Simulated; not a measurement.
# Si(111) with SH on 25 % of the top atoms and H on the rest: bands and core levels, part 2 of 3

Aim: core-level components, unfolded bands and work function of Si(111) with SH on 25 % of the top atoms and H on the rest.

DFT, PBE, plane-wave PAW, scalar-relativistic; PAW set soft_1.

So far, gap on the k-mesh (eV): step 2 (relaxation) 1.11.

## 3. Bands by layer (continued)

Maxima picked by a test of local sharpness, so broad peaks and shoulders can be missing; peaks within 0.45 eV of a curve's cut are left out. Valence peaks, by row:

```
photon energy (eV)  binding energy (eV)  height (% of the maximum within 13 eV)  main shell  its share (%)
              21.2                9.001                                   26.22        H 1s          42.47
              21.2                5.501                                   61.02        H 1s          56.53
              21.2                3.651                                     100        H 1s          56.56
              21.2                1.501                                   71.63        S 3p          39.81
               100                 13.6                                    26.8        S 3s          81.98
               100                9.151                                   44.79       Si 3s          69.22
               100                6.501                                   55.16       Si 3p          42.71
               100                5.751                                   51.19       Si 3p          35.58
               100                3.401                                   92.94       Si 3p          65.84
               100                1.801                                     100       Si 3p          71.59
               150                 13.6                                   26.62        S 3s          83.48
               150                9.151                                    48.2       Si 3s          72.01
               150                6.501                                   57.09       Si 3s          44.12
               150                1.801                                     100       Si 3p          72.24
              1487                 13.6                                   42.52        S 3s          88.35
              1487                9.251                                     100       Si 3s          92.53
              1487                6.551                                   83.69       Si 3s          81.04
              1487                3.501                                   61.17       Si 3p          50.35
              1487                2.301                                   59.59       Si 3p          65.36
              8048                 13.6                                   42.58        S 3s          90.06
              8048                9.251                                     100       Si 3s          97.44
              8048                6.551                                   75.67       Si 3s          94.61
              8048                3.551                                    31.8       Si 3s          63.72
```

From the valence-band maximum. Planar mean, electrostatic potential against z:

```
z (Å)  planar mean, electrostatic potential (eV)
    0                                       4.80
    1                                       4.70
    2                                       4.67
    3                                       4.67
    4                                       4.67
    5                                       4.67
    6                                       4.53
    7                                       2.32
    8                                      -3.70
    9                                      -9.50
   10                                    -0.0891
   11                                      -1.96
   12                                      -10.0
   13                                      -2.08
   14                                     0.0459
   15                                      -9.42
   16                                      -3.77
   17                                       1.99
   18                                       2.31
   19                                       4.77
   20                                       4.92
   21                                       4.93
   22                                       4.93
   23                                       4.93
   24                                       4.89
```

Shapes are the site's partial DOS without matrix elements, which overweights lines from ligand s bands. Intensity against emission energy less the core level's binding energy, zero at the valence-band maximum; read off at these points; 7 of 10 lines; values in % of the unpolarised maximum:

```
emission energy less the core level's binding energy (eV)  S K-beta  S K-beta, E along x  S K-beta, E along y  S K-beta, E along z  S L2,3  Si K-beta  Si K-beta, E along x
                                                   -15.00     0.844                 1.09                0.581                0.859    6.50      0.584                 0.519
                                                   -14.50      1.35                 1.87                0.827                 1.34    20.5      0.783                 0.622
                                                   -14.00      2.28                 3.34                 1.28                 2.22    68.9       1.15                 0.780
                                                   -13.50      2.73                 4.03                 1.50                 2.67    96.8       1.40                 0.941
                                                   -13.00      2.07                 2.89                 1.21                 2.10    44.2       1.34                  1.08
                                                   -12.50      1.48                 1.85                0.944                 1.65    12.1       1.44                  1.36
                                                   -12.00      1.38                 1.54                0.897                 1.71    4.88       2.02                  2.02
                                                   -11.50      1.59                 1.60                0.967                 2.19    3.20       3.35                  3.44
                                                   -11.00      2.03                 1.87                 1.11                 3.10    2.93       5.66                  5.93
                                                   -10.50      2.69                 2.31                 1.31                 4.46    3.00       8.60                  9.15
                                                   -10.00      3.62                 2.92                 1.58                 6.36    3.05       11.7                  12.5
                                                    -9.50      4.85                 3.76                 1.93                 8.84    3.02       14.5                  15.9
                                                    -9.00      6.32                 4.87                 2.37                 11.7    2.80       15.5                  17.2
                                                    -8.50      7.98                 6.40                 2.94                 14.6    2.24       14.6                  16.4
                                                    -8.00      10.1                 8.91                 3.84                 17.6    1.71       13.9                  15.4
                                                    -7.50      13.5                 13.9                 5.54                 21.2    1.22       15.9                  16.7
                                                    -7.00      20.5                 24.6                 9.01                 27.8    1.15       22.8                  21.7
                                                    -6.50      31.8                 44.3                 15.1                 35.9    1.84       29.7                  27.1
                                                    -6.00      47.1                 77.0                 25.0                 39.3    4.52       28.5                  26.2
                                                    -5.50      60.4                  109                 35.1                 37.2    10.9       25.4                  22.6
                                                    -5.28      61.6                  112                 37.0                 35.4    13.8       25.0                  22.1
                                                    -5.00      58.1                  103                 36.0                 35.1    14.5       26.5                  23.7
                                                    -4.50      49.5                 67.6                 31.3                 49.5    7.64       39.6                  35.9
                                                    -4.00      59.3                 50.9                 36.7                 90.5    6.08       63.7                  57.4
                                                    -3.50      76.7                 51.3                 52.5                  126    7.63       80.3                  75.0
                                                    -3.38      78.8                 51.3                 57.2                  128    7.37       83.0                  78.4
                                                    -3.00      79.9                 49.8                 76.0                  114    5.14       90.7                  87.5
                                                    -2.50      81.2                 50.9                  115                 77.2    2.59       98.4                  99.9
                                                    -2.00      90.2                 57.7                  164                 48.7    1.45       98.9                   102
                                                    -1.50      99.8                 63.8                  200                 35.8   0.892       86.6                  88.2
                                                    -1.00      78.7                 50.6                  163                 22.9   0.446       61.2                  66.4
                                                    -0.50      37.8                 24.8                 77.6                 10.9   0.229       35.4                  43.0
                                                     0.00      15.7                 10.6                 30.9                 5.68   0.146       18.1                  22.9
                                                     0.50      7.95                 5.55                 14.6                 3.69   0.104       8.25                  9.95
                                                     1.00      4.93                 3.55                 8.56                 2.69  0.0868       4.34                  4.90
```

Window up to 4.6 eV. Shell moments, by row:

```
element  shell  occupied states an atom  centre of occupied part (eV)  rms width of occupied part (eV)  centre up to the window's top (eV)  rms width up to the window's top (eV)
      S     3s                    1.683                        -11.79                            3.549                              -10.46                                  5.463
      S     3p                    4.496                        -3.483                            2.155                                -2.4                                  3.217
      H     1s                    1.006                        -5.314                            2.787                              -2.872                                  4.619
     Si     3s                    1.199                        -7.962                            2.326                              -5.114                                  5.237
     Si     3p                    2.737                         -3.65                            2.481                               -1.21                                  3.922
```

Table of broadened DOS, unweighted empty DOS by E, zero at the valence-band maximum; read off at these points:

```
E (eV)  broadened DOS, unweighted empty DOS (states/eV/cell)
 -0.93                                                     0
 -0.73                                                     0
 -0.43                                                     0
 -0.23                                                     0
 -0.03                                                1.6e-4
  0.07                                                7.3e-4
  0.27                                                0.0105
  0.47                                                0.0891
  0.77                                                 0.851
  0.97                                                  2.07
  1.17                                                  3.28
  1.47                                                  4.92
  1.67                                                  7.66
  1.97                                                  12.4
  2.17                                                  13.8
  2.37                                                  14.9
  2.67                                                  17.2
  2.87                                                  18.2
  3.07                                                  19.1
  3.37                                                  21.3
  3.57                                                  21.8
  3.87                                                  22.6
  4.07                                                  26.7
```

The spectra weight each projected shell by its atomic cross section (Dirac–Hartree–Slater) and angular factor, for unpolarised light with the analyser at 54.7° from the beam. Broadening, on top of any smearing of the DOS itself: a Gaussian of 0.6 eV and a Lorentzian of 0.2 eV plus 0.03 times the binding energy (full widths), Fermi edge at 20 K. Each atom is damped by exp[−depth/(λ cos θ)], θ = 30° from the normal, λ from the universal curve. Curves are cut 10 eV under the photon energy, above any shell that the free atom's threshold puts out of reach, or at the lower edge of the window: 11.2 eV at 21.2 eV, 15.5 eV at 100 eV, 15.5 eV at 150 eV, 15.5 eV at 1486.7 eV and 15.5 eV at 8047.8 eV. Dipole terms alone, which is rough above 3 keV; no background, satellites or final-state effects.

How the area divides among the shells (%):

```
shell  21.2 eV  100 eV  150 eV  1486.7 eV  8047.8 eV
 S 3s      0.0     5.9     5.9        8.9       11.3
 S 3p     22.1    17.4    16.8        6.2        1.7
 H 1s     43.9     2.6     1.4        0.1        0.0
Si 3s      9.1    23.7    26.1       61.6       80.6
Si 3p     24.8    50.3    49.8       23.2        6.4
```

Regions along c: top from 15.2 to 21.9 Å, middle from 9.8 to 15.2 Å, bottom from 3.0 to 9.8 Å.

The largest force component on a free atom is 0.010 eV/Å, so the atoms are at rest for these settings too.

## 4. Z+1 stand-in on atom 6

System of this step: Si23PH8S. The cell holds 33 atoms: 8 H, 1 S, 1 P and 23 Si. Cell: a = 7.679 Å, b = 7.679 Å, c = 24.924 Å, α = 90.0°, β = 90.0°, γ = 60.0°. It derives from Si. Regions: ad, 5 atoms (1 S and 4 H); L1, 4 atoms (1 P and 3 Si); L2, 4 atoms (4 Si); L3, 4 atoms (4 Si); mid, 4 atoms (4 Si); rest, 12 atoms (8 Si and 4 H). Vacuum lies along c.

An atom with a screened core hole acts much like the next element, so total energies with that element on different sites give core-level shifts.

input.yaml

```yaml
crystal:
  lattice:
    - [7.6791796437, 0.0, 0.0]
    - [3.8395898218, 6.6503646517, 0.0]
    - [0.0, 0.0, 24.9237769138]
  atoms:
    - { symbol: H, position: [0.0956560827, 0.0804751186, 0.7194890831] }
    - { symbol: S, position: [-0.0110170195, -0.0138161511, 0.7105873502] }
    - { symbol: H, position: [0.4981500514, -0.0007223879, 0.6838175509] }
    - { symbol: H, position: [8.43032e-05, 0.4972181675, 0.6839060261] }
    - { symbol: H, position: [0.5006386351, 0.4993100613, 0.6843206081] }
    - { symbol: P, position: [-0.0001151465, -0.0011474243, 0.6235180346] }
    - { symbol: Si, position: [0.4990162576, -0.0006994642, 0.623457775] }
    - { symbol: Si, position: [6.62501e-05, 0.4982944532, 0.6235581939] }
[... 21 atom lines left out ...]
    - { symbol: H, position: [0.0, 0.0, 0.280856309] }
    - { symbol: H, position: [0.5, 0.0, 0.280856309] }
    - { symbol: H, position: [0.0, 0.5, 0.280856309] }
    - { symbol: H, position: [0.5, 0.5, 0.280856309] }
kpoints:
  mp_grid: { grid: [3, 3, 1] }
scf:
  occupations: { method: fermi_dirac, width: 0.02 }
  n_extra_bands: 25
hamiltonian:
  xc: pbe
  pseudopotentials: { kind: paw, paw: { folder: soft_1 } }
output:
  forces: true
  write_potential: true
  volumetric_format: []
efield:
  axis: 3
  dipole_correction: true
```

The run is started by

```console
> dft run input.yaml --threads 4 --pin off --max-ram 11264MiB --backend cpu --events-out ev --progress --plain --runs-dir out
```

Wall time 19 s (4 threads of Intel Xeon Platinum 8559C (Emerald Rapids), shared host); peak memory 2.4 GiB.

This run has no spin polarisation although its electron count is odd.

Numbers from this step:

* free energy: -16407.1315 eV
* energy at zero smearing: -16407.1194 eV
* smearing term TS: 0.02412 eV
* Fermi energy: 0.7804 eV

(Part 2 of 3 ends here.)

[Logs are printed without paths, hosts, clocks, repeated set-up lines and the standing remarks that a program may print on its own settings, such as how far it seeks lower states.]

[Hosts, paths, dates, database ids (printed as entryN), source tags and the programs' standing remarks are cut or masked in the printed files.]

[Maps of the electrostatic potential energy from the program leave out the sawtooth potential of an applied field or a dipole correction, so their vacuum need not be flat; work functions include it.]
